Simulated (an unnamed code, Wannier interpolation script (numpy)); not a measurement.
# 2H PdTe2 monolayer: spin Hall conductivity from Wannier functions

Aim: the intrinsic spin Hall conductivity of 2H PdTe2 monolayer and its change with filling.

Method: PBE, plane waves, spinors with spin–orbit coupling; Wannier interpolation on the unnamed code's states.

### Step 1. Starting point

The cell holds 3 atoms: 1 Pd and 2 Te. Its edges and angles: a = 3.529 Å, b = 3.529 Å, c = 16.590 Å, α = 90.0°, β = 90.0°, γ = 120.0°. own sheet built from covalent radii, 13 A of vacuum; start for a relaxation. Vacuum lies along c.

Structure file:

```cif
data_structure
_symmetry_space_group_name_H-M 'P 1'
_symmetry_Int_Tables_number 1
_cell_length_a 3.5290
_cell_length_b 3.5290
_cell_length_c 16.5900
_cell_angle_alpha 90.000
_cell_angle_beta 90.000
_cell_angle_gamma 120.000
_cell_volume 178.93
loop_
_atom_site_label
_atom_site_type_symbol
_atom_site_fract_x
_atom_site_fract_y
_atom_site_fract_z
_atom_site_occupancy
Pd1 Pd 0.00000 0.00000 0.50000 1
Te2 Te 0.33333 0.66667 0.60813 1
Te3 Te 0.33333 0.66667 0.39187 1
```

 

### Step 2. Coarse relaxation

The built sheet is only a guess, so atoms and in-plane cell are relaxed first, cheaply: no spin–orbit coupling and a coarse mesh. The height of the cell is held.

input.yaml reads:

```yaml
crystal:
  lattice:
    - [3.52898, 0.0, 0.0]
    - [-1.76449, 3.056186, 0.0]
    - [0.0, 0.0, 16.59]
  atoms:
    - { symbol: Pd, position: [0.0, 0.0, 0.5] }
    - { symbol: Te, position: [0.33333333, 0.66666667, 0.60812708] }
    - { symbol: Te, position: [0.33333333, 0.66666667, 0.39187292] }
kpoints:
  mp_grid: { grid: [6, 6, 1] }
scf:
  occupations: { method: fermi_dirac, width: 0.05 }
  max_iter: 100
hamiltonian:
  xc: pbe
relax:
  adjacent_minimum: "off"
  f_tol: 0.05
  max_steps: 40
  cell: { fix: [c, alpha, beta] }
```

Run with:

```bash
$ dft run input.yaml --threads 4 --pin off --max-ram 10240MiB --backend cpu --events-out ev --progress --plain --runs-dir out
```

Numbers of over 12 decimals in the logs are rounded to 6 here.

Output:

```text
Engine: dft, x86_64-unknown-linux-gnu
Pseudopotentials: kind: paw
Pseudopotential: Pd, paw, valence charge 18, recommended cutoff 420 eV (normal), Pd.paw
Pseudopotential: Te, paw, valence charge 16, recommended cutoff 420 eV (normal), Te.paw
Functional definition: PBE
  parameter kappa = 0.804
  parameter beta = 0.066725
  exchange = pbe_x(kappa = kappa, mu = beta*pi^2/3)
[...]
F+E_penalty+E_count = -20933.08628449 eV   max|allowed force component| = 5.571e-3 eV/Å   (the final SCF, on the basis selected at the relaxed cell)
  cell:  # Å, volume = 238.0003 Å³
    - [4.070055, 0, 0.0]
    - [-2.035027, 3.524771, 0.0]
    - [0.0, 0.0, 16.59]
  atoms:
    - { symbol: Pd, position: [3.700743442989875e-17, 3.289549685743081e-17, 0.5] }
    - { symbol: Te, position: [0.333333, 0.666667, 0.585668] }
    - { symbol: Te, position: [0.333333, 0.666667, 0.414332] }
[key lines of the parts left out:]
SCF converged after 7 iterations
Free energy (F): -20933.086284 eV
Fermi energy:    1.408129 eV
P = ⅓ Tr σ = 0.0050 GPa (0.050 kbar)
```

It took 5.8 s on 4 threads of AMD EPYC 9R45 (Zen 5), shared host; peak memory 0.6 GiB.

The steps of the relaxation:

```
step  energy less that of the first step (eV)  largest force component (eV/Å)  pressure (GPa)  volume (Å³)
   1                                   0.0000                          0.2870            1.40       178.93
   2                                  -0.0396                          0.6135           -0.84       191.48
   3                                  -0.1496                          0.6114           -0.82       203.46
   4                                  -0.2314                          0.2252            0.49       218.36
   5                                  -0.2296                          0.2389           -0.53       227.10
   6                                  -0.2370                          0.0056           -0.02       222.50
  7*                                  -0.2515                          0.0069            0.12       222.50
   8                                  -0.2659                          0.1162            0.00       231.05
   9                                  -0.2593                          0.3453            0.14       244.17
  10                                  -0.2725                          0.0862           -0.02       235.20
  11                                  -0.2679                          0.1920            0.05       242.39
  12                                  -0.2742                          0.0057            0.01       238.00
 13*                                  -0.2752                          0.0056            0.01       238.00
```

Relaxation steps marked * repeat the geometry before them on a plane-wave basis chosen anew for their cell, so energy and pressure can jump there. Relaxation steps 5, 9, 11 were tried and not accepted.

The run keeps the 12 symmetry operations that it works with, so distortions that break them were not tested.

```
cell as run  before  after   change
      a (Å)   3.529  4.070  +15.3 %
      b (Å)   3.529  4.070  +15.3 %
```

The atoms that moved most (Å, along periodic axes as changes of fractional coordinates times the final cell, across vacuum about the mean position):

```
atom     dx     dy      dz  length
 Te3  0.000  0.000   0.373   0.373
 Te2  0.000  0.000  -0.373   0.373
```

Final coordinates:

```xyz
3
Lattice="4.0701 0.0000 0.0000 -2.0350 3.5248 0.0000 0.0000 0.0000 16.5900" Properties=species:S:1:pos:R:3
Pd    0.0000    0.0000    8.2950
Te    0.0000    2.3498    9.7162
Te    0.0000    2.3498    6.8738
```

### Step 3. Relaxation

A finer mesh and a tighter force limit carry the relaxation on; a new start also renews the basis for the changed cell.

input.yaml reads:

```yaml
crystal:
  lattice:
    - [4.0700546071, 0.0, 0.0]
    - [-2.0350273036, 3.5247706846, 0.0]
    - [0.0, 0.0, 16.59]
  atoms:
    - { symbol: Pd, position: [0.0, 0.0, 0.5] }
    - { symbol: Te, position: [0.3333333333, 0.6666666667, 0.5856679133] }
    - { symbol: Te, position: [0.3333333333, 0.6666666667, 0.4143320867] }
kpoints:
  mp_grid: { grid: [7, 7, 1] }
scf:
  occupations: { method: fermi_dirac, width: 0.05 }
  max_iter: 100
hamiltonian:
  xc: pbe
relax:
  adjacent_minimum: "off"
  f_tol: 0.01
  max_steps: 60
  cell: { fix: [c, alpha, beta] }
```

Output:

```text
[...]
Crystal: 3 atoms, lattice volume = 238.000 Å³
Basis set: ecut = 420 eV, 4651 PW (Γ), exchange–correlation on 60×60×240 points (8 copies of the dense FFT grid, shifted against one another)
Bands: 30, of which v1, the nominal top of the filled ones, is band 25 counted from 1 (24 counted from 0)
Symmetry: 12 space group operations
[...]
k-points: 8 of 49 (time reversal used)
[...]
P = ⅓ Tr σ = 0.0065 GPa (0.065 kbar)
--- Relaxed structure (7 steps of the walk, 6 accepted, 1 SCFs on fresh bases) ---
[...]
cell:  # Å, volume = 224.1543 Å³
    - [3.949890, 2.8015019967256028e-11, 0]
    - [-1.974945, 3.420705, 0]
    - [0, 0, 16.59]
  atoms:
    - { symbol: Pd, position: [0, -2.8783559898885993e-17, 0.500000] }
    - { symbol: Te, position: [0.333333, 0.666667, 0.590270] }
    - { symbol: Te, position: [0.333333, 0.666667, 0.409730] }
[key lines of the parts left out:]
SCF converged after 6 iterations
Free energy (F): -20933.086592 eV
Fermi energy:    1.512207 eV
```

The job ended after 3.4 s (4 threads; peak memory 0.61 GiB; 11 s of CPU time).

The steps of the relaxation:

```
step  energy less that of the first step (eV)  largest force component (eV/Å)  pressure (GPa)  volume (Å³)
   1                                   0.0000                          0.0710            0.00       238.00
   2                                  -0.0015                          0.0638           -0.20       236.51
   3                                  -0.0031                          0.0393           -0.15       234.96
   4                                  -0.0092                          0.0711            0.21       221.43
   5                                  -0.0085                          0.0230           -0.02       227.97
   6                                  -0.0104                          0.0282           -0.04       223.55
   7                                  -0.0105                          0.0057            0.00       224.15
  8*                                  -0.0093                          0.0058            0.01       224.15
```

Relaxation steps marked * repeat the geometry before them on a plane-wave basis chosen anew for their cell, so energy and pressure can jump there. Relaxation step 5 was tried and not accepted.

Forces are held to the 12 operations that the run works with; a distortion that breaks them can't arise in this run.

```
cell as run  before  after  change
      a (Å)   4.070  3.950  -3.0 %
      b (Å)   4.070  3.950  -3.0 %
```

The atoms that moved most (Å, along periodic axes as changes of fractional coordinates times the final cell, across vacuum about the mean position):

```
atom     dx     dy      dz  length
 Te3  0.000  0.000  -0.076   0.076
 Te2  0.000  0.000   0.076   0.076
```

Final coordinates:

```xyz
3
Lattice="3.9499 0.0000 0.0000 -1.9749 3.4207 0.0000 0.0000 0.0000 16.5900" Properties=species:S:1:pos:R:3
Pd    0.0000    0.0000    8.2950
Te    0.0000    2.2805    9.7926
Te    0.0000    2.2805    6.7974
```

### Step 4. SCF on spinors

Without spin–orbit coupling the spin Hall conductivity of a non-magnetic crystal vanishes, so the run uses two-component states. It also sets the energy scale for the windows of the Wannier step. A path through the zone is solved too, as a test for the model.

input.yaml reads:

```yaml
crystal:
  lattice:
    - [3.9498902396, 0.0, 0.0]
    - [-1.9749451198, 3.4207052896, 0.0]
    - [0.0, 0.0, 16.59]
  atoms:
    - { symbol: Pd, position: [0.0, 0.0, 0.5] }
    - { symbol: Te, position: [0.3333333333, 0.6666666667, 0.5902702494] }
    - { symbol: Te, position: [0.3333333333, 0.6666666667, 0.4097297506] }
kpoints:
  mp_grid: { grid: [6, 6, 1] }
  band_path:
    path:
      - [0.0, 0.0, 0.0]
      - [0.5, 0.0, 0.0]
      - [0.3333333333, 0.3333333333, 0.0]
      - [0.0, 0.0, 0.0]
    npoints: 15
scf:
  occupations: { method: fermi_dirac, width: 0.05 }
  n_extra_bands: 8
  max_iter: 120
hamiltonian:
  xc: pbe
magnetization:
  noncollinear: true
  spin_orbit: true
output:
  write_bands: true
  eigenvalues: true
checkpoint:
  write: ck
```

Output:

```text
[...]
non-collinear run that drives no moment, with spin-orbit: no starting moment large enough to seed its density (crystal.atoms[].spin), no starting occupations that ask for one, no magnetisation constraint and no magnetic field, so the semilocal B_xc is pinned to zero
Crystal: 3 atoms, lattice volume = 224.154 Å³
Basis set: ecut = 420 eV, 4423 PW (Γ)
Bands: 58, of which v1, the nominal top of the filled ones, is band 50 counted from 1 (49 counted from 0)
Symmetry: 12 space group operations + 12 with time reversal
[...]
k-points: 7 of 36 (time reversal used)
Projection manifold: j_resolved (fully-relativistic pseudo-atomic orbitals)
[...]
SCF iter   1: F=—  HF=-20943.184539 eV  |F-HF|=—  |Δ(HF+E_count)|=         —  Δρ=7.74e-2  dr2=2.09e1  dr2_m=0.00e0 (ungated)  ethr=3.10e-3  |M|=0.00e0 ∫|m|=0.00e0 μB  |m|>n=0.0e0 m-floor=0.0e0 τ_xc=0.0e0  β_m=1.00  ⟨swp⟩=13.9  Hψ=2403  notcnv=0
[...]
spin=Noncollinear: LDOS preconditioning applied to the charge; magnetization (m_x, m_y, m_z) channels mix plain (no charge-response kernel on spin).
SCF iter   2: F=—  HF=-20940.870237 eV  |F-HF|=—  |Δ(HF+E_count)|=    2.31e0  Δρ=2.24e-2  dr2=9.44e-1  dr2_m=0.00e0 (ungated)  ethr=3.10e-3  |M|=0.00e0 ∫|m|=0.00e0 μB  |m|>n=0.0e0 m-floor=0.0e0 τ_xc=0.0e0  β_m=0.91  ⟨swp⟩=4.1  Hψ=1026  notcnv=0
[...]
SCF iter   9: F=-20940.616513 eV  HF=-20940.616513 eV  |F-HF|=9.77e-9  |Δ(HF+E_count)|=   4.28e-7  Δρ=1.03e-6  dr2=3.48e-9  dr2_m=0.00e0 (ungated)  ethr=2.00e-10  |M|=0.00e0 ∫|m|=0.00e0 μB  |m|>n=0.0e0 m-floor=0.0e0 τ_xc=0.0e0  ⟨swp⟩=8.0  Hψ=1263  notcnv=0
SCF 1 converged in 9 iterations: F = -20940.616513 eV  dr2 = 3.48e-9
[...]
NSCF: frozen V_eff on 46 k-points
SCF converged after 9 iterations
Magnetization: |M| = 0.0000 μB,  M = (+0.0000, +0.0000, +0.0000) μB
Absolute magnetization: 0.0000 μB (∫|m|)
  site 0: m = (+0.0000, +0.0000, +0.0000) μB, |m| = 0.0000 μB  (R = 1.13 Å)
  site 1: m = (+0.0000, +0.0000, +0.0000) μB, |m| = 0.0000 μB  (R = 1.13 Å)
  site 2: m = (+0.0000, +0.0000, +0.0000) μB, |m| = 0.0000 μB  (R = 1.13 Å)
Free energy (F): -20940.616513 eV
[...]
Internal energy: -20940.600575 eV  (E = F + TS)
E sigma→0 (E₀):  -20940.608544 eV
Entropy (-TS):   -0.015938 eV (-5.313 meV/atom)
Fermi energy:    1.560121 eV
[...]
--- Band table (eV; the first three rows and the last of 7) ---
  k-point 0: bands = [... 46 lower, 2.0650, 2.0650, 2.0880, 2.0880, 2.4177, 2.4177, 2.7871, 2.7871, ... 4 higher]
  k-point 1: bands = [... 46 lower, 1.0165, 1.0165, 1.4680, 1.4680, 1.7256, 1.7256, 2.5379, 2.5379, ... 4 higher]
  k-point 2: bands = [... 46 lower, -0.1632, -0.1632, 0.4865, 0.4865, 2.2122, 2.2122, 2.5546, 2.5546, ... 4 higher]
  k-point 6: bands = [... 46 lower, -1.3747, -1.1983, -0.1613, 0.0968, 1.2580, 1.4068, 2.8792, 2.9275, ... 4 higher]
```

Run time: 7.9 s. Hardware: 4 threads; peak memory 1.3 GiB.

Reading the cycles: dr2 is the Hartree energy of the density residual (eV), the measure of convergence; HF is the Harris–Foulkes estimate of the energy, which meets the free energy F at convergence.

Numbers from this step:

| Quantity | Value |
| --- | --- |
| Fermi energy | 1.560 eV |

The run, held to time reversal, converged; its Fermi energy lies at 1.56 eV on this program's zero.

### Step 5. Topological invariants

The run restarts from the converged density, follows the filled states over planes of the zone, and reads parities where the symmetry of the state allows it.

input.yaml, the sections that differ from step 4:

```yaml
kpoints:
  mp_grid: { grid: [6, 6, 1] }
checkpoint:
  read: ck
output:
  topological_invariants: true
# crystal, scf, hamiltonian, magnetization: as in step 4
```

Output:

```text
[...]
Crystal: 3 atoms, lattice volume = 224.154 Å³
Basis set: ecut = 420 eV, 4423 PW (Γ)
Bands: 58, of which v1, the nominal top of the filled ones, is band 50 counted from 1 (49 counted from 0)
Symmetry: 12 space group operations + 12 with time reversal
[...]
k-points: 7 of 36 (time reversal used)
[...]
--- Topological invariants of the lowest 50 bands, as many as the electrons (of this functional, at the state reached) ---
  two sampled axes: the sheet's index is ν = 1
  bands 50 and 51 are separated throughout the plane, as estimated from the states at the SCF's k-points
  smallest direct gap kept (no minimum is searched for): 0.1676 eV, known to 8.6e-4 eV, at k = (0.1042, 0.8125, 0.0000) in reciprocal vectors
  plane       ν
  k3 = 0      1
[key lines of the parts left out:]
Converged-ψ floor refinement (derivative, response, wavefunction or occupation consumer): ⟨swp⟩=6.6  Hψ=2749  notcnv=0
SCF converged after 3 iterations
Magnetization: |M| = 0.0000 μB,  M = (+0.0000, +0.0000, +0.0000) μB
Free energy (F): -20940.616513 eV
Fermi energy:    1.560065 eV
```

It took 9.2 s on 4 threads; peak memory 1.5 GiB; 33 s of CPU time.

Planes of the zone:

```
normal   place  result
    b3  centre   ν = 1
```

The Z₂ index is 1: the filled bands are those of a quantum spin Hall system, with protected edge states across the direct gap. But these bands overlap the next ones in energy by 0.83 eV, so the system conducts: the index belongs to the lowest 50 bands, and no quantised response follows.

### Step 6. Wannier functions

Hall sums need up to millions of k-points, far too many to solve directly. Wannier functions carry the Hamiltonian from a coarse mesh to any point. States in the frozen window are kept exactly on the mesh, and the wide outer window gives the s and p orbitals states to project on.

Trial orbitals: Pd 5s, Pd 4d, Te 5s and Te 5p (28 spinor functions). The windows are counted from the Fermi energy of the run before: outer to 10.0 eV above it, frozen to 2.7 eV.

Changes to input.yaml since step 5:

```diff
@@ -23,2 +23,10 @@
 output:
-  topological_invariants: true
+  wannier:
+    kmesh: [4, 4, 1]
+    projections:
+      - { species: Pd, l: s, shell: 5 }
+      - { species: Pd, l: d, shell: 4 }
+      - { species: Te, l: s, shell: 5 }
+      - { species: Te, l: p, shell: 5 }
+    seedname: w
+    disentanglement: { window: [-11.74, 11.56], frozen_window: [-11.74, 4.23] }
```

Output:

```text
Pd: the file doesn't list 5s, so it is added from the neutral free atom; the dataset's partial waves leave at most 7.1e-5 of an orbital's norm unspanned inside its sphere
[...]
Crystal: 3 atoms, lattice volume = 224.154 Å³
Basis set: ecut = 420 eV, 4423 PW (Γ)
Bands: 58, of which v1, the nominal top of the filled ones, is band 50 counted from 1 (49 counted from 0)
Symmetry: 12 space group operations + 12 with time reversal
[...]
k-points: 7 of 36 (time reversal used)
Projection manifold: j_resolved (fully-relativistic pseudo-atomic orbitals)
[...]
SCF iter   3: F=-20940.616513 eV  HF=-20940.616513 eV  |F-HF|=8.55e-10  |Δ(HF+E_count)|=   5.66e-9  Δρ=7.49e-7  dr2=1.51e-9  dr2_m=0.00e0 (ungated)  ethr=3.64e-11  |M|=0.00e0 ∫|m|=0.00e0 μB  |m|>n=0.0e0 m-floor=0.0e0 τ_xc=0.0e0  ⟨swp⟩=1.0  Hψ=1138  notcnv=0
SCF 1 converged in 3 iterations: F = -20940.616513 eV  dr2 = 1.51e-9
[...]
WARN: eigensolver did not converge (k=0): 4 band(s) unlocked after 20 sweeps at ethr=2.07e-12 eV (storage-precision floor; scheduled 1.00e-12 eV) (lowest unlocked band 54, counted from 0; max residual 4.66e-4 eV among the unlocked bands, 4.66e-4 eV over every band; other slots of this pass that fall short are told together in one closing line; warning suppressed until the next SCF loop or pass starts)
WARN: eigensolver did not converge in 7 slots of this pass, the one above among them; of largest residual over every band (k=2): 2 band(s) unlocked (lowest unlocked band 56, counted from 0; max residual 2.03e-3 eV among the unlocked bands, 2.03e-3 eV over every band); of lowest unlocked band (k=0): band 54
the Wannier pass solved 7 of the 16 points of its mesh, and has the states at the others by symmetry: states obtained by the crystal's operations at points that were solved too leave a residual of 4.02e-13 eV (read by the count's bands and the next), within 1.11e-5 eV
[...]
SCF converged after 3 iterations
Magnetization: |M| = 0.0000 μB,  M = (+0.0000, +0.0000, +0.0000) μB
Absolute magnetization: 0.0000 μB (∫|m|)
  site 0: m = (+0.0000, +0.0000, +0.0000) μB, |m| = 0.0000 μB  (R = 1.13 Å)
  site 1: m = (+0.0000, +0.0000, +0.0000) μB, |m| = 0.0000 μB  (R = 1.13 Å)
  site 2: m = (+0.0000, +0.0000, +0.0000) μB, |m| = 0.0000 μB  (R = 1.13 Å)
Free energy (F): -20940.616513 eV
[...]
Internal energy: -20940.600575 eV  (E = F + TS)
E sigma→0 (E₀):  -20940.608544 eV
Entropy (-TS):   -0.015938 eV (-5.313 meV/atom)
Fermi energy:    1.560065 eV
[...]
--- Band table (eV; the first three rows and the last of 7) ---
  k-point 0: bands = [... 46 lower, 2.0649, 2.0649, 2.0879, 2.0879, 2.4176, 2.4176, 2.7870, 2.7870, ... 4 higher]
  k-point 1: bands = [... 46 lower, 1.0165, 1.0165, 1.4680, 1.4680, 1.7255, 1.7255, 2.5379, 2.5379, ... 4 higher]
  k-point 2: bands = [... 46 lower, -0.1633, -0.1633, 0.4865, 0.4865, 2.2121, 2.2121, 2.5546, 2.5546, ... 4 higher]
  k-point 6: bands = [... 46 lower, -1.3747, -1.1984, -0.1614, 0.0967, 1.2579, 1.4068, 2.8792, 2.9275, ... 4 higher]
```

Run time: 11 s. Hardware: 4 threads; peak memory 1.4 GiB.

The run warns that some states missed the solver's threshold; the test on the path below shows whether that reached the model.

The run wrote the overlaps, projections and energies for the next step.

(Continued in part 2 of 3.)

[Logs and program files are shortened in this print: banners, set-up blocks, solver, clock and traceback lines can be left out without a mark of their own.]

[Logs are printed without paths, hosts, clocks, repeated set-up lines and the standing remarks that a program may print on its own settings, such as how far it seeks lower states.]

[Hosts, paths, dates, database ids (printed as entryN), source tags and the programs' standing remarks are cut or masked in the printed files.]

[Where a cell is said to come from a database of computed structures, the database is the Materials Project.]

[Lattice constants of own cells that a recipe calls measured were typed without a cited source.]
